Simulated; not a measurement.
# Si on Be(0001): change of the work function, part 2 of 5

Wanted: Δφ(θ) for Si/Be(0001), starting from the bridge site.

Plane-wave DFT, PBE, built-in PAW (the session's first sound run).

So far, work function, upper face (eV): step 2 (the clean slab) 5.30.

## 3. Adsorbate added, k-mesh 5×5×1, coverage 0.111 ML

System of this step: Si/Be(0001). The cell holds 37 atoms: 36 Be and 1 Si. Cell: a = 6.870 Å, b = 6.870 Å, c = 25.276 Å, α = 90.0°, β = 90.0°, γ = 60.0°. Vacuum lies along c.

The clean slab as it ended is repeated in the plane and the adsorbate is set on one face; the cell's size fixes the coverage, and the k-mesh shrinks with it to keep the sampling density about even. Adsorbate and upper layers relax, since the dipole depends on the height.

File input.yaml:

```yaml
crystal:
  lattice:
    - [6.8700000001, 0.0, 0.0]
    - [3.435, 5.949594524, 0.0]
    - [0.0, 0.0, 25.2760363396]
  atoms:
    - { symbol: Be, position: [0.2222222222, 0.2222222222, 0.3560684863] }
    - { symbol: Be, position: [0.0, 0.0, 0.4270533108] }
    - { symbol: Be, position: [0.2222222222, 0.2222222222, 0.4982820583] }
    - { symbol: Be, position: [0.0, 0.0, 0.5708404827] }
    - { symbol: Be, position: [0.2222222222, 0.5555555556, 0.3560684863] }
    - { symbol: Be, position: [0.0, 0.3333333333, 0.4270533108] }
    - { symbol: Be, position: [0.2222222222, 0.5555555556, 0.4982820583] }
    - { symbol: Be, position: [0.0, 0.3333333333, 0.5708404827] }
    - { symbol: Be, position: [0.2222222222, 0.8888888889, 0.3560684863] }
    - { symbol: Be, position: [0.0, 0.6666666667, 0.4270533108] }
    - { symbol: Be, position: [0.2222222222, 0.8888888889, 0.4982820583] }
    - { symbol: Be, position: [0.0, 0.6666666667, 0.5708404827] }
    - { symbol: Be, position: [0.5555555556, 0.2222222222, 0.3560684863] }
    - { symbol: Be, position: [0.3333333333, 0.0, 0.4270533108] }
    - { symbol: Be, position: [0.5555555556, 0.2222222222, 0.4982820583] }
    - { symbol: Be, position: [0.3333333333, 0.0, 0.5708404827] }
    - { symbol: Be, position: [0.5555555556, 0.5555555556, 0.3560684863] }
    - { symbol: Be, position: [0.3333333333, 0.3333333333, 0.4270533108] }
    - { symbol: Be, position: [0.5555555556, 0.5555555556, 0.4982820583] }
    - { symbol: Be, position: [0.3333333333, 0.3333333333, 0.5708404827] }
    - { symbol: Be, position: [0.5555555556, 0.8888888889, 0.3560684863] }
    - { symbol: Be, position: [0.3333333333, 0.6666666667, 0.4270533108] }
    - { symbol: Be, position: [0.5555555556, 0.8888888889, 0.4982820583] }
    - { symbol: Be, position: [0.3333333333, 0.6666666667, 0.5708404827] }
    - { symbol: Be, position: [0.8888888889, 0.2222222222, 0.3560684863] }
    - { symbol: Be, position: [0.6666666667, 0.0, 0.4270533108] }
    - { symbol: Be, position: [0.8888888889, 0.2222222222, 0.4982820583] }
    - { symbol: Be, position: [0.6666666667, 0.0, 0.5708404827] }
    - { symbol: Be, position: [0.8888888889, 0.5555555556, 0.3560684863] }
    - { symbol: Be, position: [0.6666666667, 0.3333333333, 0.4270533108] }
    - { symbol: Be, position: [0.8888888889, 0.5555555556, 0.4982820583] }
    - { symbol: Be, position: [0.6666666667, 0.3333333333, 0.5708404827] }
    - { symbol: Be, position: [0.8888888889, 0.8888888889, 0.3560684863] }
    - { symbol: Be, position: [0.6666666667, 0.6666666667, 0.4270533108] }
    - { symbol: Be, position: [0.8888888889, 0.8888888889, 0.4982820583] }
    - { symbol: Be, position: [0.6666666667, 0.6666666667, 0.5708404827] }
    - { symbol: Si, position: [0.1666666667, 0.0, 0.6439315137] }
kpoints:
  mp_grid: { grid: [5, 5, 1] }
hamiltonian:
  xc: pbe
scf:
  occupations: { method: fermi_dirac, width: 0.1 }
  convergence: { dr2_threshold: 1.0e-08 }
efield:
  axis: 3
  dipole_correction: true
  ramp_position: 0.97
  ramp_width: 0.06
relax:
  f_tol: 0.02
  max_steps: 60
  constraints:
    - { sites: [0, 1, 4, 5, 8, 9, 12, 13, 16, 17, 20, 21, 24, 25, 28, 29, 32, 33] }
output:
  bader: true
  write_potential: true
  write_density: true
  volumetric_format: npy
```

The run is started by

```
dft run input.yaml --threads 4 --pin off --max-ram 6144MiB --backend cpu --events-out ev --progress --plain --runs-dir out
```

Numbers of over 12 decimals in the logs are rounded to 6 here.

The program printed:

```text
[...]
Crystal: 37 atoms, lattice volume = 1033.125 Å³
Basis set: ecut = 420 eV, 20185 PW (Γ), exchange–correlation on 96×96×360 points (8 copies of the dense FFT grid, shifted against one another)
Bands: 75, of which v1, the nominal top of the filled ones, is band 38 counted from 1 (37 counted from 0)
Symmetry: 2 space group operations
[...]
k-points: 9 of 25 (time reversal used)
[...]
SCF iter   1: F=—  HF=-3965.618570 eV  |F-HF|=—  |Δ(HF+E_count)|=         —  Δρ=2.55e-3  dr2=3.88e-1  ethr=1.77e-3  p=0.080 e·Å  D=1.39e-2 V/Å  ΔV_dip=-0.35 eV  dr2_dipole=2.19e-2  V_vac-E_F(+/−)=5.03/5.39 eV  ⟨swp⟩=12.0  Hψ=5900  notcnv=0  defer=161
[...]
SCF iter   8: F=-3965.570341 eV  HF=-3965.570341 eV  |F-HF|=1.94e-8  |Δ(HF+E_count)|=   1.81e-7  Δρ=3.13e-7  dr2=9.22e-10  ethr=1.32e-11  p=0.018 e·Å  D=3.22e-3 V/Å  ΔV_dip=-0.08 eV  dr2_dipole=4.82e-13  V_vac-E_F(+/−)=5.22/5.30 eV  ⟨swp⟩=10.6  Hψ=3870  notcnv=0
SCF 1 converged in 8 iterations: F = -3965.570341 eV  dr2 = 9.22e-10
[...]
relax step   1: F+E_penalty+E_count = -3965.57034087 eV  Δ(F+E_penalty+E_count) = +0.000e0 eV  max|allowed force component| = 8.336e-1 eV/Å  Δτ_max = 0.0000 Å  (8 SCF iters, accepted)
[...]
SCF iter   7: F=-3965.696988 eV  HF=-3965.696988 eV  |F-HF|=2.23e-8  |Δ(HF+E_count)|=   1.74e-7  Δρ=4.19e-7  dr2=3.12e-9  ethr=1.32e-11  p=0.013 e·Å  D=2.24e-3 V/Å  ΔV_dip=-0.06 eV  dr2_dipole=1.40e-10  V_vac-E_F(+/−)=5.25/5.30 eV  ⟨swp⟩=10.1  Hψ=3787  notcnv=0
SCF 2 converged in 7 iterations: F = -3965.696988 eV  dr2 = 3.12e-9
[...]
relax step   2: F+E_penalty+E_count = -3965.69698789 eV  Δ(F+E_penalty+E_count) = -1.266e-1 eV  max|allowed force component| = 3.128e-1 eV/Å  Δτ_max = 0.0961 Å  (7 SCF iters, accepted)
SCF iter   1: F=—  HF=-3965.732177 eV  |F-HF|=—  |Δ(HF+E_count)|=         —  Δρ=1.09e-3  dr2=4.80e-2  ethr=3.05e-4  p=0.013 e·Å  D=2.24e-3 V/Å  ΔV_dip=-0.06 eV  dr2_dipole=5.61e-3  V_vac-E_F(+/−)=5.24/5.30 eV  ⟨swp⟩=4.0  Hψ=1686  notcnv=0  defer=195
[...]
SCF iter   7: F=-3965.721715 eV  HF=-3965.721715 eV  |F-HF|=2.25e-8  |Δ(HF+E_count)|=   1.54e-7  Δρ=4.84e-7  dr2=5.51e-9  ethr=1.32e-11  p=0.017 e·Å  D=3.06e-3 V/Å  ΔV_dip=-0.08 eV  dr2_dipole=5.09e-10  V_vac-E_F(+/−)=5.23/5.30 eV  ⟨swp⟩=9.6  Hψ=3680  notcnv=0
SCF 3 converged in 7 iterations: F = -3965.721715 eV  dr2 = 5.51e-9
[...]
relax step   3: F+E_penalty+E_count = -3965.72171506 eV  Δ(F+E_penalty+E_count) = -2.473e-2 eV  max|allowed force component| = 5.561e-2 eV/Å  Δτ_max = 0.0446 Å  (7 SCF iters, accepted)
[...]
relax step   4: F+E_penalty+E_count = -3965.72235000 eV  Δ(F+E_penalty+E_count) = -6.349e-4 eV  max|allowed force component| = 2.153e-2 eV/Å  Δτ_max = 0.0116 Å  (5 SCF iters, accepted)
[...]
relax step   5: F+E_penalty+E_count = -3965.72334930 eV  Δ(F+E_penalty+E_count) = -9.993e-4 eV  max|allowed force component| = 1.280e-2 eV/Å  Δτ_max = 0.0592 Å  (6 SCF iters, accepted)
[...]
relax step   6: F+E_penalty+E_count = -3965.72439646 eV  Δ(F+E_penalty+E_count) = -1.047e-3 eV  max|allowed force component| = 2.063e-2 eV/Å  Δτ_max = 0.0915 Å  (6 SCF iters, accepted)
[...]
relax step   7: F+E_penalty+E_count = -3965.72514936 eV  Δ(F+E_penalty+E_count) = -7.529e-4 eV  max|allowed force component| = 1.135e-2 eV/Å  Δτ_max = 0.0682 Å  (6 SCF iters, accepted)
[...]
relax step   8: F+E_penalty+E_count = -3965.72540596 eV  Δ(F+E_penalty+E_count) = -2.566e-4 eV  max|allowed force component| = 1.198e-2 eV/Å  Δτ_max = 0.0734 Å  (6 SCF iters, accepted)
SCF iter   1: F=—  HF=-3965.726165 eV  |F-HF|=—  |Δ(HF+E_count)|=         —  Δρ=3.09e-4  dr2=1.94e-3  ethr=3.03e-5  p=0.019 e·Å  D=3.27e-3 V/Å  ΔV_dip=-0.08 eV  dr2_dipole=4.41e-6  V_vac-E_F(+/−)=5.22/5.31 eV  ⟨swp⟩=3.9  Hψ=1753  notcnv=0  defer=194
[...]
SCF iter   6: F=-3965.725569 eV  HF=-3965.725569 eV  |F-HF|=1.19e-8  |Δ(HF+E_count)|=   8.34e-8  Δρ=2.81e-7  dr2=1.31e-9  ethr=1.32e-11  p=0.019 e·Å  D=3.32e-3 V/Å  ΔV_dip=-0.08 eV  dr2_dipole=4.59e-13  V_vac-E_F(+/−)=5.22/5.31 eV  ⟨swp⟩=10.0  Hψ=3669  notcnv=0
SCF 9 converged in 6 iterations: F = -3965.725569 eV  dr2 = 1.31e-9
relax step   9: F+E_penalty+E_count = -3965.72556852 eV  Δ(F+E_penalty+E_count) = -1.626e-4 eV  max|allowed force component| = 7.533e-3 eV/Å  Δτ_max = 0.0475 Å  (6 SCF iters, accepted)
NSCF: frozen V_eff on 9 k-points
[...]
SCF converged after 6 iterations
Free energy (F): -3965.725569 eV
[...]
Internal energy: -3965.434572 eV  (E = F + TS)
E sigma→0 (E₀):  -3965.580070 eV
Entropy (-TS):   -0.290996 eV (-7.865 meV/atom)
Fermi energy:    -1.447192 eV
Dipole field:    D = 0.003317 V/Å  (p = 0.018937 e·Å, saw-weighted, corrected)
Work function:   Φ+ = 5.2226 eV   Φ− = 5.3064 eV
[...]
--- Forces (eV/Å), atoms counted from 1 ---
  atom   1  Be    -0.01674927    -0.00564482    -0.15625319
  atom   2  Be    -0.01124955     0.00095912    -0.01256995
  atom   3  Be    -0.00054382    -0.00051667    -0.00104232
  atom   4  Be    -0.00024306     0.00210956     0.00090913
  atom   5  Be    -0.01409714    -0.01240153    -0.03252527
  atom   6  Be    -0.00000000     0.00114541     0.04326973
  atom   7  Be    -0.00243632    -0.00285676    -0.00084886
  atom   8  Be    -0.00000000     0.00168957    -0.00717696
  atom   9  Be    -0.00000000     0.03427042    -0.11693787
  atom  10  Be     0.06723594    -0.06195507     0.19276996
  atom  11  Be     0.00000000    -0.00024074     0.00407654
  atom  12  Be     0.00006870    -0.00419207     0.00228948
  atom  13  Be     0.00000000    -0.01860607    -0.05370213
  atom  14  Be     0.01124955     0.00095912    -0.01256995
  atom  15  Be    -0.00000000     0.00548711     0.00315857
  atom  16  Be     0.00024306     0.00210956     0.00090913
  atom  17  Be     0.01409714    -0.01240153    -0.03252527
  atom  18  Be     0.05259883     0.04883846     0.13155941
  atom  19  Be     0.00243632    -0.00285676    -0.00084886
  atom  20  Be    -0.00046198     0.00249700    -0.00183247
  atom  21  Be     0.04115121    -0.00250758    -0.14708274
  atom  22  Be     0.00000000    -0.05910824     0.08514652
  atom  23  Be     0.00147795     0.00123123    -0.00354974
  atom  24  Be     0.00000000    -0.00753297    -0.00565694
  atom  25  Be     0.01674927    -0.00564482    -0.15625319
  atom  26  Be    -0.00000000     0.08559307     0.20390404
  atom  27  Be     0.00054382    -0.00051667    -0.00104232
  atom  28  Be     0.00000000    -0.00210635     0.00104657
  atom  29  Be    -0.00000000     0.02594255    -0.11282203
  atom  30  Be    -0.05259883     0.04883846     0.13155941
  atom  31  Be    -0.00000000     0.00252839     0.00584937
  atom  32  Be     0.00046198     0.00249700    -0.00183247
  atom  33  Be    -0.04115121    -0.00250758    -0.14708274
  atom  34  Be    -0.06723594    -0.06195507     0.19276996
  atom  35  Be    -0.00147795     0.00123123    -0.00354974
  atom  36  Be    -0.00006870    -0.00419207     0.00228948
  atom  37  Si     0.00000000    -0.00019674     0.00617305
  max |Σ_I F_I| component: 2.47e-5 eV/Å
--- Band table (eV; the first three rows and the last of 9) ---
  k-point 0: bands = [... 34 lower, -1.8128, -1.7827, -1.0818, -1.0305, -1.0298, -1.0072, -0.6659, -0.6655, ... 33 higher]
  k-point 1: bands = [... 34 lower, -1.7379, -1.6696, -1.4987, -1.4589, -1.2539, -0.9364, -0.4472, -0.1861, ... 33 higher]
  k-point 2: bands = [... 34 lower, -2.0988, -1.7281, -1.6678, -1.5916, -1.5906, -1.1548, -0.7147, 0.0842, ... 33 higher]
  k-point 8: bands = [... 34 lower, -2.6094, -2.2617, -1.9815, -1.7334, -1.2643, -1.1197, -0.1158, 0.1069, ... 33 higher]
--- Relaxed structure (9 steps of the walk, 9 accepted, 0 SCFs on fresh bases) ---
  F+E_penalty+E_count = -3965.72556852 eV   max|allowed force component| = 7.533e-3 eV/Å
  atoms:
    - { symbol: Be, position: [0.222222, 0.2222222222, 0.3560684863] }
    - { symbol: Be, position: [1.6666667295522156e-11, 0, 0.427053] }
    - { symbol: Be, position: [0.221597, 0.223741, 0.497122] }
    - { symbol: Be, position: [-0.00330676, -0.00178926, 0.566038] }
    - { symbol: Be, position: [0.222222, 0.555556, 0.3560684863] }
    - { symbol: Be, position: [1.6666695801248466e-11, 0.333333, 0.427053] }
    - { symbol: Be, position: [0.221043, 0.557924, 0.499478] }
    - { symbol: Be, position: [0.00158932, 0.330155, 0.570245] }
    - { symbol: Be, position: [0.222222, 0.8888888889, 0.3560684863] }
    - { symbol: Be, position: [-3.333328058019447e-11, 0.666667, 0.427053] }
    - { symbol: Be, position: [0.222332, 0.888670, 0.496358] }
    - { symbol: Be, position: [-0.0019198, 0.667698, 0.571376] }
    - { symbol: Be, position: [0.555556, 0.2222222222, 0.3560684863] }
    - { symbol: Be, position: [0.333333, 0, 0.427053] }
    - { symbol: Be, position: [0.556490, 0.220353, 0.499186] }
    - { symbol: Be, position: [0.338429, -0.00178926, 0.566038] }
    - { symbol: Be, position: [0.555556, 0.555556, 0.3560684863] }
    - { symbol: Be, position: [0.333333, 0.333333, 0.427053] }
    - { symbol: Be, position: [0.554366, 0.557924, 0.499478] }
    - { symbol: Be, position: [0.333025, 0.332972, 0.572496] }
    - { symbol: Be, position: [0.555556, 0.8888888889, 0.3560684863] }
    - { symbol: Be, position: [0.333333, 0.6666666667, 0.427053] }
    - { symbol: Be, position: [0.557454, 0.887516, 0.497820] }
    - { symbol: Be, position: [0.329761, 0.673811, 0.574074] }
    - { symbol: Be, position: [0.888889, 0.2222222222, 0.3560684863] }
    - { symbol: Be, position: [0.666667, 0, 0.427053] }
    - { symbol: Be, position: [0.887995, 0.223741, 0.497122] }
    - { symbol: Be, position: [0.667549, -0.00176384, 0.570623] }
    - { symbol: Be, position: [0.888889, 0.555556, 0.3560684863] }
    - { symbol: Be, position: [0.666667, 0.333333, 0.427053] }
    - { symbol: Be, position: [0.890077, 0.553179, 0.498512] }
    - { symbol: Be, position: [0.667337, 0.332972, 0.572496] }
    - { symbol: Be, position: [0.888889, 0.8888888889, 0.3560684863] }
    - { symbol: Be, position: [0.666667, 0.666667, 0.427053] }
    - { symbol: Be, position: [0.888363, 0.887516, 0.497820] }
    - { symbol: Be, position: [0.667555, 0.667698, 0.571376] }
    - { symbol: Si, position: [0.135798, 0.061738, 0.641115] }
--- Bader charges: 37 sites ---
  site symbol  charge [e]  shift [e] shared [e]
     0     Be     -0.1030     0.0001    -0.1208
     1     Be      0.6740     0.0001    -0.0078
     2     Be      0.1778     0.0006    -0.2098
     3     Be     -0.6729     0.0009    -0.6729
     4     Be      0.1736     0.0001     0.1574
     5     Be      0.5096     0.0002    -0.0118
     6     Be      0.0003     0.0000    -0.0561
     7     Be      0.4371     0.0002     0.3609
     8     Be     -0.0458     0.0001    -0.0626
     9     Be      0.4891     0.0000     0.1190
    10     Be     -0.1540     0.0007    -0.2780
    11     Be      0.0438     0.0001     0.0438
    12     Be      0.1625     0.0001     0.1434
    13     Be      0.6745     0.0001    -0.0078
    14     Be      0.4259     0.0000     0.1528
    15     Be     -0.6727     0.0009    -0.6727
    16     Be      0.1736     0.0001     0.1574
    17     Be      0.3983     0.0004     0.0546
    18     Be      0.0000     0.0000    -0.0564
    19     Be      0.3358     0.0004     0.3358
    20     Be      0.0565     0.0000     0.0369
    21     Be      0.3833     0.0006     0.0432
    22     Be      0.5701     0.0007     0.2330
    23     Be      0.4726     0.0009     0.4726
    24     Be     -0.0989     0.0001    -0.1167
    25     Be      0.6162     0.0000     0.0656
    26     Be      0.1776     0.0006    -0.2099
    27     Be      0.1317     0.0001     0.0832
    28     Be      0.1399     0.0000     0.1220
    29     Be      0.3983     0.0004     0.0546
    30     Be      0.7442     0.0001     0.4360
    31     Be      0.3359     0.0004     0.3359
    32     Be      0.0558     0.0000     0.0362
    33     Be      0.4896     0.0000     0.1190
    34     Be      0.5699     0.0007     0.2329
    35     Be      0.0437     0.0001     0.0437
    36     Si     -1.3570     0.0012    -1.3570
  maxima off the nuclei: 11, with 6.7569 electrons
  on the straight line to a nucleus their density falls by 8.3e-5 to 4.3e-3 of itself; PAW files or a low cutoff
  can make one that falls by little (a run on other files and one at a higher cutoff tell): if they did, read the shared
  charge, to which what the maxima have on the atom's side is counted
  estimated error of the sums over rays = 7.4e-4 e
```

It took 7.4 min on 4 threads of Arm Neoverse V2, shared host; peak memory 2 GiB.

Relaxation path:

```
step  energy less that of the first step (eV)  largest force component (eV/Å)
   1                                   0.0000                          0.8336
   2                                  -0.1266                          0.3128
   3                                  -0.1514                          0.0556
   4                                  -0.1520                          0.0215
   5                                  -0.1530                          0.0128
   6                                  -0.1541                          0.0206
   7                                  -0.1548                          0.0114
   8                                  -0.1551                          0.0120
   9                                  -0.1552                          0.0075
```

Forces are held to the 2 operations that the run works with; a distortion that breaks them can't arise in this run.

The atoms that moved most (Å):

```
atom      dx      dy      dz  length
Si37   0.000   0.367  -0.071   0.374
 Be4  -0.029  -0.011  -0.121   0.125
Be16   0.029  -0.011  -0.121   0.125
Be24   0.000   0.043   0.082   0.092
Be11   0.000  -0.001  -0.049   0.049
Be20  -0.003  -0.002   0.042   0.042
Be32   0.003  -0.002   0.042   0.042
Be19   0.000   0.014   0.030   0.033
```

Final coordinates:

```cif
data_structure
_symmetry_space_group_name_H-M 'P 1'
_symmetry_Int_Tables_number 1
_cell_length_a 6.8700
_cell_length_b 6.8700
_cell_length_c 25.2760
_cell_angle_alpha 90.000
_cell_angle_beta 90.000
_cell_angle_gamma 60.000
_cell_volume 1033.13
loop_
_atom_site_label
_atom_site_type_symbol
_atom_site_fract_x
_atom_site_fract_y
_atom_site_fract_z
_atom_site_occupancy
Be1 Be 0.22222 0.22222 0.35607 1
Be2 Be 0.00000 0.00000 0.42705 1
Be3 Be 0.22160 0.22374 0.49712 1
Be4 Be 0.99669 0.99821 0.56604 1
Be5 Be 0.22222 0.55556 0.35607 1
Be6 Be 0.00000 0.33333 0.42705 1
Be7 Be 0.22104 0.55792 0.49948 1
Be8 Be 0.00159 0.33015 0.57025 1
Be9 Be 0.22222 0.88889 0.35607 1
Be10 Be 0.00000 0.66667 0.42705 1
Be11 Be 0.22233 0.88867 0.49636 1
Be12 Be 0.99808 0.66770 0.57138 1
Be13 Be 0.55556 0.22222 0.35607 1
Be14 Be 0.33333 0.00000 0.42705 1
Be15 Be 0.55649 0.22035 0.49919 1
Be16 Be 0.33843 0.99821 0.56604 1
Be17 Be 0.55556 0.55556 0.35607 1
Be18 Be 0.33333 0.33333 0.42705 1
Be19 Be 0.55437 0.55792 0.49948 1
Be20 Be 0.33302 0.33297 0.57250 1
Be21 Be 0.55556 0.88889 0.35607 1
Be22 Be 0.33333 0.66667 0.42705 1
Be23 Be 0.55745 0.88752 0.49782 1
Be24 Be 0.32976 0.67381 0.57407 1
Be25 Be 0.88889 0.22222 0.35607 1
Be26 Be 0.66667 0.00000 0.42705 1
Be27 Be 0.88799 0.22374 0.49712 1
Be28 Be 0.66755 0.99824 0.57062 1
Be29 Be 0.88889 0.55556 0.35607 1
Be30 Be 0.66667 0.33333 0.42705 1
Be31 Be 0.89008 0.55318 0.49851 1
Be32 Be 0.66734 0.33297 0.57250 1
Be33 Be 0.88889 0.88889 0.35607 1
Be34 Be 0.66667 0.66667 0.42705 1
Be35 Be 0.88836 0.88752 0.49782 1
Be36 Be 0.66756 0.66770 0.57138 1
Si37 Si 0.13580 0.06174 0.64112 1
```

This step gave:

* energy at zero smearing: -3965.5801 eV
* work function, upper face: 5.223 eV
* work function, lower face: 5.306 eV
* dipole along the normal: 0.01894 e·Å
* step between the vacuum levels: -0.08383 eV

(Part 2 of 5 ends here.)

[Logs are printed without paths, hosts, clocks, repeated set-up lines and the standing remarks that a program may print on its own settings, such as how far it seeks lower states.]

[Hosts, paths, dates, database ids (printed as entryN), source tags and the programs' standing remarks are cut or masked in the printed files.]

[Maps of the electrostatic potential energy from the program leave out the sawtooth potential of an applied field or a dipole correction, so their vacuum need not be flat; planar profiles and work functions include it.]
